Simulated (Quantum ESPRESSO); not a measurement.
# CH3 on Mg(0001), ontop start, 2x2 cell: work function, bands and core levels, part 6 of 9

What would XPS and UPS show for CH3 on Mg(0001), ontop start, 2x2 cell?

Quantum ESPRESSO 7.5; DFT, PBE, plane waves, ultrasoft GBRV pseudopotentials, scalar-relativistic.

So far, work function, upper face (eV): step 3 (the clean face: planar potential) 3.76; step 7 (20 atoms, operation self-consistent run) 4.25.

## (8) Projected DOS and spectra (continued)

Shapes are the site's partial DOS without matrix elements, which overweights lines from ligand s bands. The intensity by emission energy less the core level's binding energy, zero at the Fermi level; read off at these points; values in % of the unpolarised maximum:

| emission energy less the core level's binding energy (eV) | C K | C K, E along x | C K, E along y | C K, E along z | Mg L2,3 |
| --- | --- | --- | --- | --- | --- |
| -14.00 | 0.146 | 0.147 | 0.146 | 0.145 | 0.158 |
| -13.50 | 0.190 | 0.166 | 0.165 | 0.240 | 0.197 |
| -13.00 | 0.304 | 0.188 | 0.187 | 0.536 | 0.295 |
| -12.50 | 0.581 | 0.216 | 0.214 | 1.31 | 0.548 |
| -12.00 | 0.761 | 0.249 | 0.248 | 1.78 | 0.723 |
| -11.50 | 0.547 | 0.292 | 0.290 | 1.06 | 0.528 |
| -11.00 | 0.377 | 0.346 | 0.344 | 0.443 | 0.389 |
| -10.50 | 0.361 | 0.417 | 0.414 | 0.254 | 0.393 |
| -10.00 | 0.408 | 0.512 | 0.508 | 0.203 | 0.453 |
| -9.50 | 0.493 | 0.645 | 0.640 | 0.193 | 0.554 |
| -9.00 | 0.623 | 0.838 | 0.830 | 0.202 | 0.708 |
| -8.50 | 0.827 | 1.13 | 1.12 | 0.226 | 0.962 |
| -8.00 | 1.17 | 1.63 | 1.61 | 0.265 | 1.45 |
| -7.50 | 1.79 | 2.54 | 2.51 | 0.334 | 2.89 |
| -7.00 | 3.24 | 4.66 | 4.57 | 0.484 | 8.87 |
| -6.50 | 8.35 | 12.3 | 11.9 | 0.825 | 23.3 |
| -6.00 | 34.2 | 51.5 | 49.6 | 1.51 | 41.2 |
| -5.50 | 91.3 | 136 | 135 | 2.51 | 56.2 |
| -5.33 | 99.8 | 148 | 148 | 2.94 | 59.4 |
| -5.00 | 78.3 | 114 | 117 | 4.15 | 64.7 |
| -4.50 | 26.3 | 35.0 | 36.4 | 7.52 | 75.5 |
| -4.00 | 11.2 | 10.6 | 10.9 | 12.1 | 87.6 |
| -3.50 | 9.91 | 5.28 | 5.36 | 19.1 | 87.6 |
| -3.00 | 15.1 | 3.25 | 3.29 | 38.7 | 97.1 |
| -2.50 | 24.4 | 2.16 | 2.18 | 69.0 | 98.8 |
| -2.00 | 31.2 | 1.60 | 1.61 | 90.4 | 99.8 |
| -1.50 | 33.9 | 1.21 | 1.21 | 99.2 | 89.1 |
| -1.00 | 26.2 | 0.948 | 0.948 | 76.6 | 76.6 |
| -0.50 | 15.1 | 0.760 | 0.759 | 43.7 | 55.6 |
| 0.00 | 6.12 | 0.560 | 0.560 | 16.6 | 27.3 |
| 0.50 | 1.51 | 0.369 | 0.370 | 3.54 | 5.14 |
| 1.00 | 0.589 | 0.289 | 0.289 | 1.17 | 0.894 |

Sums over each group's atoms; left-over states aren't shared out by site. Site centres, by row:

| group | element | shell | occupied states | centre of occupied part (eV) | centre up to the window's top (eV) |
| --- | --- | --- | --- | --- | --- |
| adsorbate | H | 1s | 2.461 | -7.438 | -5.816 |
| adsorbate | C | 2s | 1.19 | -11.15 | -9.234 |
| adsorbate | C | 2p | 3.877 | -3.995 | -3.552 |
| layer 1 | Mg | 3s | 5.533 | -3.04 | -1.869 |
| layer 2 | Mg | 3s | 5.825 | -3.248 | -2.191 |
| layer 3 | Mg | 3s | 5.844 | -3.238 | -2.205 |
| other layers | Mg | 3s | 5.716 | -2.983 | -1.827 |

The spectra weight each projected shell by its atomic cross section (Dirac–Hartree–Slater) and angular factor, for linear light with the analyser at 30° from the polarisation. Broadening, on top of any smearing of the DOS itself: a Gaussian of 0.1 eV and a Lorentzian of 0.05 eV plus 0.05 times the binding energy (full widths), Fermi edge at 300 K. Each atom is damped by exp[−depth/(λ cos θ)], θ = 75° from the normal, λ from the universal curve. Curves are cut 10 eV under the photon energy, above any shell that the free atom's threshold puts out of reach, or at the lower edge of the window: 11.2 eV at 21.2 eV, 14.1 eV at 100 eV, 14.1 eV at 1486.7 eV, 14.1 eV at 8047.8 eV and 14.1 eV at 9251.7 eV. A star in tables and legends marks shells that hold the states left over by the projection (21.9 % of the filled ones), a stand-in for orbitals that the files don't project on. Dipole terms alone, which is rough above 3 keV; no background, satellites or final-state effects.

Share of each shell in the spectrum's area (%), by photon energy:

| shell | 21.2 eV | 100 eV | 1486.7 eV | 8047.8 eV | 9251.7 eV |
| --- | --- | --- | --- | --- | --- |
| H 1s | 27.9 | 10.6 | 0.4 | 0.1 | 0.1 |
| C 2s | 0.5 | 36.6 | 18.8 | 7.3 | 6.8 |
| C 2p | 67.6 | 44.3 | 1.0 | 0.1 | 0.1 |
| Mg 3s | 3.8 | 7.1 | 78.3 | 92.3 | 92.8 |

At the Fermi level the DOS is 8.35 states/eV a cell.

## (9) Bands by layer

The bands are solved at chosen points on the fixed potential, and their plane-wave coefficients give each state's weight in the small cell's zone.

File bands.in:

```
&control
  calculation = 'bands'
  prefix = 'pes'
  outdir = './tmp'
  pseudo_dir = './pp'
  verbosity = 'high'
  tefield = .true.
  dipfield = .true.
/
&system
  ibrav = 0
  nat = 20
  ntyp = 3
  ecutwfc = 40.0
  ecutrho = 200.0
  occupations = 'smearing'
  nbnd = 109
  smearing = 'fd'
  degauss = 0.00367
  edir = 3
  emaxpos = 0.98
  eopreg = 0.04
  eamp = 0.0
/
&electrons
  conv_thr = 1.2e-07
  mixing_beta = 0.3
  electron_maxstep = 120
  mixing_mode = 'local-TF'
  diago_full_acc = .true.
/
ATOMIC_SPECIES
H 1.0080 h_pbe_v1.4.uspp.F.UPF
C 12.0110 c_pbe_v1.2.uspp.F.UPF
Mg 24.3050 mg_pbe_v1.4.uspp.F.UPF
CELL_PARAMETERS angstrom
 6.380000140 0.000000000 0.000000000
 3.190000070 5.525239620 0.000000000
 0.000000000 0.000000000 25.195003360
ATOMIC_POSITIONS crystal
H 0.164694000 0.000011450 0.704343590
H 0.839288470 0.162360860 0.704508930
H 0.001791010 0.837608490 0.704512880
C 0.001897150 0.000019380 0.689775910
Mg -0.000101050 0.000006040 0.602975320
Mg 0.500954100 -0.001895690 0.606010250
Mg -0.001956440 0.500964350 0.605999050
Mg 0.500907290 0.500931540 0.605999140
Mg 0.833564510 0.332797240 0.503382550
Mg 0.333316340 0.333331370 0.503072880
Mg 0.833640490 0.833570610 0.503379390
Mg 0.332810620 0.833629590 0.503387020
Mg 0.000000000 0.000000000 0.400674740
Mg 0.500000000 0.000000000 0.400674740
Mg 0.000000000 0.500000000 0.400674740
Mg 0.500000000 0.500000000 0.400674740
Mg 0.833333330 0.333333330 0.297678110
Mg 0.333333330 0.333333330 0.297678110
Mg 0.833333330 0.833333330 0.297678110
Mg 0.333333330 0.833333330 0.297678110
K_POINTS crystal
37
 0.33333333 -0.33333333 0.00000000 1
 0.25000000 -0.37500000 0.00000000 1
 0.16666667 -0.41666667 0.00000000 1
 0.08333333 -0.45833333 0.00000000 1
 0.00000000 0.50000000 0.00000000 1
 -0.08333333 0.45833333 0.00000000 1
 ! [... 29 more points ...]
 0.25000000 0.50000000 0.00000000 1
 0.29166667 -0.41666667 0.00000000 1
```

Started as:

```
> OMP_NUM_THREADS=1 mpirun -n 4 pw.x -nk 4 -in bands.in > bands.out
```

Output:

```text
[banner, memory and clock lines left out]
Program PWSCF v.7.5 starts

          URL

     Presently no symmetry can be used with electric field

     Atomic positions and unit cell read from directory:
     ./tmp/pes.save/

     G-vector sticks info

     bravais-lattice index     =            0
     lattice parameter (alat)  =      12.0565  a.u.
     unit-cell volume          =    5993.5320 (a.u.)^3
     number of atoms/cell      =           20
     number of atomic types    =            3
     number of electrons       =       167.00
     number of Kohn-Sham states=          109
     kinetic-energy cutoff     =      40.0000  Ry
     charge density cutoff     =     200.0000  Ry
     Exchange-correlation=  SLA  PW   PBX  PBC
                           (   1   4   3   4   0   0   0)

     celldm(1)=  12.056453  celldm(2)=   0.000000  celldm(3)=   0.000000
     celldm(4)=   0.000000  celldm(5)=   0.000000  celldm(6)=   0.000000

     crystal axes: (cart. coord. in units of alat)
               a(1) = (   1.000000   0.000000   0.000000 )
               a(2) = (   0.500000   0.866025   0.000000 )
               a(3) = (   0.000000   0.000000   3.949060 )

     reciprocal axes: (cart. coord. in units 2 pi/alat)
               b(1) = (  1.000000 -0.577351  0.000000 )
               b(2) = (  0.000000  1.154701  0.000000 )
               b(3) = (  0.000000  0.000000  0.253225 )

     PseudoPot. # 1 for H  read from file:
     ./pp/h_pbe_v1.4.uspp.F.UPF
     Pseudo is Ultrasoft, Zval =  1.0
     Generated by new atomic code, or converted to UPF format
     Using radial grid of  615 points,  2 beta functions with:
                l(1) =   0
                l(2) =   0
     Q(r) pseudized with  8 coefficients,  rinner =    0.700

     PseudoPot. # 2 for C  read from file:
     ./pp/c_pbe_v1.2.uspp.F.UPF
     Pseudo is Ultrasoft + core correction, Zval =  4.0
     Generated by new atomic code, or converted to UPF format
     Using radial grid of  721 points,  4 beta functions with:
                l(1) =   0
                l(2) =   0
                l(3) =   1
                l(4) =   1
     Q(r) pseudized with  8 coefficients,  rinner =    1.100   1.100   1.100

     PseudoPot. # 3 for Mg read from file:
     ./pp/mg_pbe_v1.4.uspp.F.UPF
     Pseudo is Ultrasoft, Zval = 10.0
     Generated by new atomic code, or converted to UPF format
     Using radial grid of  821 points,  7 beta functions with:
                l(1) =   0
                l(2) =   0
                l(3) =   0
                l(4) =   1
                l(5) =   1
                l(6) =   2
                l(7) =   2
     Q(r) pseudized with  8 coefficients,  rinner =    1.200   1.200   1.200
                                                       1.200   1.200

     atomic species   valence    mass     pseudopotential
     H                 1.00     1.00800     H ( 1.00)
     C                 4.00    12.01100     C ( 1.00)
     Mg               10.00    24.30500     Mg( 1.00)

     No symmetry found

                                    s                        frac. trans.

      isym =  1     identity

 cryst.   s( 1) = (     1          0          0      )
                  (     0          1          0      )
                  (     0          0          1      )

 cart.    s( 1) = (  1.0000000  0.0000000  0.0000000 )
                  (  0.0000000  1.0000000  0.0000000 )
                  (  0.0000000  0.0000000  1.0000000 )

   Cartesian axes

     site n.     atom                  positions (alat units)
         1        H      tau(   1) = (   0.1646997   0.0000099   2.7814951  )
         2        H      tau(   2) = (   0.9204689   0.1406086   2.7821480  )
         3        H      tau(   3) = (   0.4205953   0.7253899   2.7821636  )
         4        C      tau(   4) = (   0.0019068   0.0000168   2.7239665  )
         5        Mg     tau(   5) = (  -0.0000980   0.0000052   2.3811857  )
         6        Mg     tau(   6) = (   0.5000063  -0.0016417   2.3931708  )
         7        Mg     tau(   7) = (   0.2485257   0.4338477   2.3931266  )
         8        Mg     tau(   8) = (   0.7513731   0.4338192   2.3931270  )
         9        Mg     tau(   9) = (   0.9999631   0.2882107   1.9878879  )
        10        Mg     tau(  10) = (   0.4999820   0.2886733   1.9866650  )
        11        Mg     tau(  11) = (   1.2504258   0.7218930   1.9878754  )
        12        Mg     tau(  12) = (   0.7496254   0.7219441   1.9879055  )
        13        Mg     tau(  13) = (   0.0000000   0.0000000   1.5822886  )
        14        Mg     tau(  14) = (   0.5000000   0.0000000   1.5822886  )
        15        Mg     tau(  15) = (   0.2500000   0.4330125   1.5822886  )
        16        Mg     tau(  16) = (   0.7500000   0.4330125   1.5822886  )
        17        Mg     tau(  17) = (   1.0000000   0.2886750   1.1755487  )
        18        Mg     tau(  18) = (   0.5000000   0.2886750   1.1755487  )
        19        Mg     tau(  19) = (   1.2500000   0.7216875   1.1755487  )
        20        Mg     tau(  20) = (   0.7500000   0.7216875   1.1755487  )

   Crystallographic axes

     site n.     atom                  positions (cryst. coord.)
         1        H      tau(   1) = (  0.1646940  0.0000115  0.7043436  )
         2        H      tau(   2) = (  0.8392885  0.1623609  0.7045089  )
         3        H      tau(   3) = (  0.0017910  0.8376085  0.7045129  )
         4        C      tau(   4) = (  0.0018972  0.0000194  0.6897759  )
[...]
13        Mg     tau(  13) = (  0.0000000  0.0000000  0.4006747  )
        14        Mg     tau(  14) = (  0.5000000  0.0000000  0.4006747  )
        15        Mg     tau(  15) = ( -0.0000000  0.5000000  0.4006747  )
        16        Mg     tau(  16) = (  0.5000000  0.5000000  0.4006747  )
        17        Mg     tau(  17) = (  0.8333333  0.3333333  0.2976781  )
        18        Mg     tau(  18) = (  0.3333333  0.3333333  0.2976781  )
        19        Mg     tau(  19) = (  0.8333333  0.8333333  0.2976781  )
        20        Mg     tau(  20) = (  0.3333333  0.8333333  0.2976781  )

     number of k points=    37  Fermi-Dirac smearing, width (Ry)=  0.0037
                       cart. coord. in units 2pi/alat
        k(    1) = (   0.3333333  -0.5773505   0.0000000), wk =   0.0540541
        k(    2) = (   0.2500000  -0.5773505   0.0000000), wk =   0.0540541
        k(    3) = (   0.1666667  -0.5773505   0.0000000), wk =   0.0540541
        k(    4) = (   0.0833333  -0.5773505   0.0000000), wk =   0.0540541
        k(    5) = (   0.0000000   0.5773505   0.0000000), wk =   0.0540541
        k(    6) = (  -0.0833333   0.5773505   0.0000000), wk =   0.0540541
[...]
Dynamical RAM for          h,s,v(r/c):       2.18 MB

     Dynamical RAM for          <psi|beta>:       0.53 MB

     Dynamical RAM for                 psi:      85.17 MB

     Dynamical RAM for                hpsi:      85.17 MB

     Dynamical RAM for                spsi:      85.17 MB

     Dynamical RAM for      wfcinit/wfcrot:      85.45 MB

     Dynamical RAM for           addusdens:     244.47 MB

     The potential is recalculated from file :
     ./tmp/pes.save/charge-density

     negative rho (up, down):  3.026E-04 0.000E+00

     Adding external electric field

     Computed dipole along edir(3) :
        Elec. dipole         -0.6336 Ry au,         -1.6106 Debye
        Ion. dipole          -0.6340 Ry au,         -1.6115 Debye
        Dipole               -0.1834 Ry au,         -0.4662 Debye
        Dipole field         -0.0004 Ry au,

        Potential amp.        0.0352 Ry
        Total length         45.7072 bohr

     Starting wfcs are   87 randomized atomic wfcs +   22 random wfcs

     Band Structure Calculation
     Davidson diagonalization with overlap

     Computing kpt #:     1  of    10 on this pool

     Computing kpt #:     2  of    10 on this pool

     Computing kpt #:     3  of    10 on this pool

     Computing kpt #:     4  of    10 on this pool

     Computing kpt #:     5  of    10 on this pool

     Computing kpt #:     6  of    10 on this pool

     Computing kpt #:     7  of    10 on this pool

     Computing kpt #:     8  of    10 on this pool

     Computing kpt #:     9  of    10 on this pool

     Computing kpt #:    10  of    10 on this pool

     ethr =  7.19E-11,  avg # of iterations = 43.4

     End of band structure calculation

          k = 0.3333-0.5774 0.0000 ( 25620 PWs)   bands (ev):

   -76.1716 -76.1714 -76.1707 -76.1363 -76.0996 -76.0992 -76.0984 -75.9029
   -75.8487 -75.8486 -75.8479 -75.8016 -75.8012 -75.8005 -75.7951 -75.3903
   -42.9625 -42.9622 -42.9612 -42.9424 -42.9392 -42.9386 -42.9280 -42.9208
   -42.9195 -42.9111 -42.8933 -42.8933 -42.8883 -42.8878 -42.8867 -42.8625
   -42.8622 -42.8592 -42.8538 -42.8534 -42.8518 -42.6827 -42.6693 -42.6693
   -42.6272 -42.6267 -42.6257 -42.6195 -42.6194 -42.6187 -42.6135 -42.6134
   -42.6082 -42.5772 -42.5757 -42.5754 -42.5744 -42.5737 -42.5733 -42.5684
   -42.5680 -42.5661 -42.5640 -42.5627 -42.5622 -42.1967 -42.1966 -42.0975
   -11.9663  -5.2815  -5.2693  -4.9271  -4.8953  -4.8922  -4.1629  -4.1090
    -4.1058  -2.9448  -2.8055  -2.7985  -1.6497  -1.0121  -1.0047  -0.3658
    -0.2498  -0.2182  -0.1675   0.4500   0.4511   0.4523   0.7218   0.7453
     1.3096   1.6857   2.3059   2.4424   2.8096   2.8436   3.2263   3.3206
     4.0577   4.2546   4.3065   4.3080   4.3364   4.3453   4.3921   4.7032
     4.7536   4.7650   4.8122   4.9385   4.9457

          k = 0.2500-0.5774 0.0000 ( 25602 PWs)   bands (ev):

   -76.1716 -76.1713 -76.1707 -76.1363 -76.0996 -76.0992 -76.0984 -75.9029
   -75.8487 -75.8485 -75.8479 -75.8016 -75.8011 -75.8005 -75.7951 -75.3903
   -42.9625 -42.9622 -42.9612 -42.9425 -42.9395 -42.9382 -42.9280 -42.9216
[...]
4.4182   4.6235   4.8866   4.9530   4.9795

          k = 0.1667-0.5774 0.0000 ( 25610 PWs)   bands (ev):

[...]
4.3553   4.6077   4.8131   4.8607   4.9107

          k = 0.0833-0.5774 0.0000 ( 25624 PWs)   bands (ev):

[...]
4.3852   4.5839   4.6702   4.7850   4.8485

          k = 0.0000 0.5774 0.0000 ( 25634 PWs)   bands (ev):

[...]
4.2329   4.3421   4.7591   4.7974   4.8225

          k =-0.0833 0.5774 0.0000 ( 25624 PWs)   bands (ev):

[...]
4.3852   4.5839   4.6702   4.7850   4.8485

          k =-0.1667 0.5774 0.0000 ( 25610 PWs)   bands (ev):

[...]
4.3553   4.6077   4.8131   4.8607   4.9107

          k =-0.2500 0.5774 0.0000 ( 25602 PWs)   bands (ev):

[...]
4.4182   4.6235   4.8866   4.9530   4.9795

          k =-0.3333 0.5774 0.0000 ( 25620 PWs)   bands (ev):

[...]
4.7536   4.7650   4.8122   4.9385   4.9457

          k =-0.4167 0.5774 0.0000 ( 25592 PWs)   bands (ev):

[...]
4.7751   4.7856   4.8991   4.9799   5.0264

          k = 0.5000 0.0000 0.0000 ( 25614 PWs)   bands (ev):

[...]
4.6622   4.6949   4.8411   4.9236   4.9395

          k = 0.4167-0.0000 0.0000 ( 25602 PWs)   bands (ev):

[...]
4.4405   4.5327   4.6898   4.9002   4.9476

          k = 0.3333 0.0000 0.0000 ( 25568 PWs)   bands (ev):

[...]
4.3500   4.4470   4.5827   4.6203   5.0227

          k = 0.2500 0.0000 0.0000 ( 25598 PWs)   bands (ev):

[...]
4.3309   4.4773   4.5413   4.9220   5.2362

          k = 0.1667-0.0000 0.0000 ( 25554 PWs)   bands (ev):

[...]
4.3443   4.7601   4.9845   5.0934   5.2443

          k = 0.0833 0.0000 0.0000 ( 25531 PWs)   bands (ev):

[...]
4.2070   4.3105   4.8694   5.3494   5.4144

          k = 0.0000 0.0000 0.0000 ( 25583 PWs)   bands (ev):

[...]
k = 0.0714-0.0412 0.0000 ( 25557 PWs)   bands (ev):

[...]
k = 0.1429-0.0825 0.0000 ( 25567 PWs)   bands (ev):

[...]
k = 0.2143-0.1237 0.0000 ( 25619 PWs)   bands (ev):

[...]
k = 0.2857-0.1650 0.0000 ( 25607 PWs)   bands (ev):

[...]
k = 0.3571-0.2062 0.0000 ( 25603 PWs)   bands (ev):

[...]
k = 0.4286-0.2474 0.0000 ( 25627 PWs)   bands (ev):

[...]
k = 0.5000-0.2887 0.0000 ( 25634 PWs)   bands (ev):

[...]
k =-0.4286 0.2474 0.0000 ( 25627 PWs)   bands (ev):

[...]
k =-0.3571 0.2062 0.0000 ( 25603 PWs)   bands (ev):

[...]
k =-0.2857 0.1650 0.0000 ( 25607 PWs)   bands (ev):

[...]
k =-0.2143 0.1237 0.0000 ( 25619 PWs)   bands (ev):

[...]
k =-0.1429 0.0825 0.0000 ( 25567 PWs)   bands (ev):

[...]
k =-0.0714 0.0412 0.0000 ( 25557 PWs)   bands (ev):

[...]
4.1803   4.2899   4.8679   5.3482   5.4157

          k = 0.0417 0.0722 0.0000 ( 25531 PWs)   bands (ev):

[...]
4.2076   4.3105   4.8694   5.3487   5.4144

          k = 0.0833 0.1443 0.0000 ( 25554 PWs)   bands (ev):

[...]
4.3451   4.7603   4.9846   5.0939   5.2441

          k = 0.1250 0.2165 0.0000 ( 25598 PWs)   bands (ev):

[...]
4.3313   4.4772   4.5417   4.9224   5.2362

          k = 0.1667 0.2887 0.0000 ( 25568 PWs)   bands (ev):

[...]
4.3502   4.4469   4.5829   4.6207   5.0219

          k = 0.2083 0.3608 0.0000 ( 25602 PWs)   bands (ev):

[...]
4.4406   4.5318   4.6896   4.9009   4.9476

          k = 0.2500 0.4330 0.0000 ( 25614 PWs)   bands (ev):

[...]
4.6612   4.6950   4.8414   4.9231   4.9394

          k = 0.2917-0.6495 0.0000 ( 25592 PWs)   bands (ev):

[...]
-42.6273 -42.6266 -42.6257 -42.6206 -42.6194 -42.6175 -42.6148 -42.6124
   -42.6080 -42.5777 -42.5760 -42.5751 -42.5745 -42.5734 -42.5729 -42.5693
   -42.5675 -42.5658 -42.5640 -42.5625 -42.5622 -42.1967 -42.1967 -42.0975
   -11.9665  -5.3690  -5.2482  -5.2023  -4.6938  -4.6797  -4.4913  -3.9197
    -3.8907  -3.2158  -2.6839  -2.5861  -1.7063  -1.1445  -0.8040  -0.6014
    -0.5713  -0.2650   0.1084   0.1371   0.4990   0.5711   0.9177   1.0312
     1.3427   1.5566   2.2496   2.6136   2.8498   2.8912   3.1285   3.2738
     3.7285   3.7581   3.8991   4.0711   4.0797   4.2753   4.6274   4.6639
     4.7752   4.7856   4.8988   4.9796   5.0261

     XML data file, pseudopotentials, collected wavefunctions

                                        0.00s GPU  (     544 calls)
```

Run time: 9.9 min. Hardware: 4 MPI ranks of Arm Neoverse V1, shared host; 39 min of CPU time.

A(k,E), total over k along the path and E. Zero: Fermi level.

Ten even steps from '0' (0.0 eV⁻¹) to '9' (5.1 eV⁻¹), each cell a mean:
```
213125101210001220332112112533
244363200013332000131031011342
652740021000000002211312345335
217530001210000120013213311202
243101100012222100015230000352
245211100000000000121321125531
973110021000000002101215431149
931011111210000110002220001458
111101000011121110110132246462
021110111101111111210135535510
013110121000000001101126762000
002212001210000220012120000000
000211200022232100121210000000
000121020000000001103100000000
000012102100000131021100000000
000002210133333200221000000000
000000212000000012220000000000
111111243421112443311111111111
000000003113332131000000000000
000000000233333300000000000000
000000000000000000000000000000
000000000000000000000000000000
```
Columns: k along the path (Å⁻¹) from 0 to 3.11; rows upwards: E (eV) from -7.7 to 3.60.

[end of part 6 of 9]

[Logs are printed without paths, hosts, clocks, repeated set-up lines and the standing remarks that a program may print on its own settings, such as how far it seeks lower states.]

[Hosts, paths, dates, database ids (printed as entryN), source tags and the programs' standing remarks are cut or masked in the printed files.]

[Maps of the electrostatic potential energy from the unnamed code leave out the sawtooth potential of an applied field or a dipole correction, so their vacuum need not be flat; work functions include it.]
